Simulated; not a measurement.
Entries from a set of simulations; values are calculated unless marked as measured.

### Ti2NCl2 MXene monolayer in a perpendicular field

The cell holds 5 atoms: 2 Cl, 2 Ti and 1 N. Cell: a = 3.201 Å, b = 3.201 Å, c = 23.391 Å, α = 90.0°, β = 90.0°, γ = 120.0°. Vacuum lies along c.

```xyz
5
Lattice="3.2007 0.0000 0.0000 -1.6003 2.7719 0.0000 0.0000 0.0000 23.3908" Properties=species:S:1:pos:R:3
Cl    0.0000    1.8479    9.0000
Ti    1.6003    0.9240   10.6790
N     0.0000    0.0000   11.6954
Ti    0.0000    1.8479   12.7118
Cl    1.6003    0.9240   14.3908
```

| Item | Value |
| --- | --- |
| method | plane-wave DFT, PBE-D3(BJ), built-in PAW (and 1 further level or step) |
| program | unnamed code |
| settings of one run | cutoff 420 eV, 18×18×1 k-mesh, smearing width 0.02585 eV, 1 layers, stack Ti2NCl2 MXene monolayer |
| cost | 4 runs, 2 min in all on 2 threads of Intel Xeon 6975P-C (Granite Rapids), shared host (the runs of this entry) |
| notes | The program’s warnings: xc potential rough in thin density. The first relaxation ran with spin and lost its moment, and the later runs have none; other magnetic states were not tried. The MXene’s terminations sit over the metal atoms of its far layer; the site over carbon or nitrogen, which some compounds prefer, was not run. |
| gap without field | none |
| work function, upper face | 4.28 eV |
| equivalent conductor thickness, atoms held | 6.78 Å |

The induced dipole equals that of a perfect conductor 6.78 Å thick, while the outer atoms lie 5.39 Å apart. There is no gap over 0.03 eV, with or without the field.

## 1T-PtSSe monolayer in a perpendicular field

The cell holds 3 atoms: 1 Se, 1 Pt and 1 S. Cell: a = 3.622 Å, b = 3.622 Å, c = 20.572 Å, α = 90.0°, β = 90.0°, γ = 120.0°. Vacuum lies along c.

- method: plane-wave DFT, PBE-D3(BJ), built-in PAW (and 1 further level or step)
- program: unnamed code
- settings of one run: cutoff 420 eV, 18×18×1 k-mesh, smearing width 0.02585 eV, 1 layers, stack 1T-PtSSe monolayer
- cost: 4 runs, 60 s in all on 2 threads of Intel Xeon 6975P-C (Granite Rapids), shared host (the runs of this entry)
- notes: The program’s warnings: xc potential rough in thin density. Semilocal functionals give gaps that are too small, and excitons are not included. Spin-orbit coupling is left out, which matters for the bands of elements this heavy.
- gap without field: 1.54 eV
- ionisation energy, upper face: 6.34 eV
- electron affinity, upper face: 4.79 eV
- step between the vacuum levels: 0.741 eV
- equivalent conductor thickness, atoms held: 4.71 Å

The induced dipole equals that of a perfect conductor 4.71 Å thick, while the outer atoms lie 2.57 Å apart; an out-of-plane ε follows only once a thickness t is chosen, by 1 − 1/ε = 4.71 Å / t. The two faces differ: the vacuum level above lies 0.74 eV higher than the one below.

[Logs are printed without paths, hosts, clocks, repeated set-up lines and the standing remarks that a program may print on its own settings, such as how far it seeks lower states.]

[Hosts, paths, dates, database ids (printed as entryN), source tags and the programs' standing remarks are cut or masked in the printed files.]

[Maps of the electrostatic potential energy from the program leave out the sawtooth potential of an applied field or a dipole correction, so their vacuum need not be flat; planar profiles and work functions include it.]
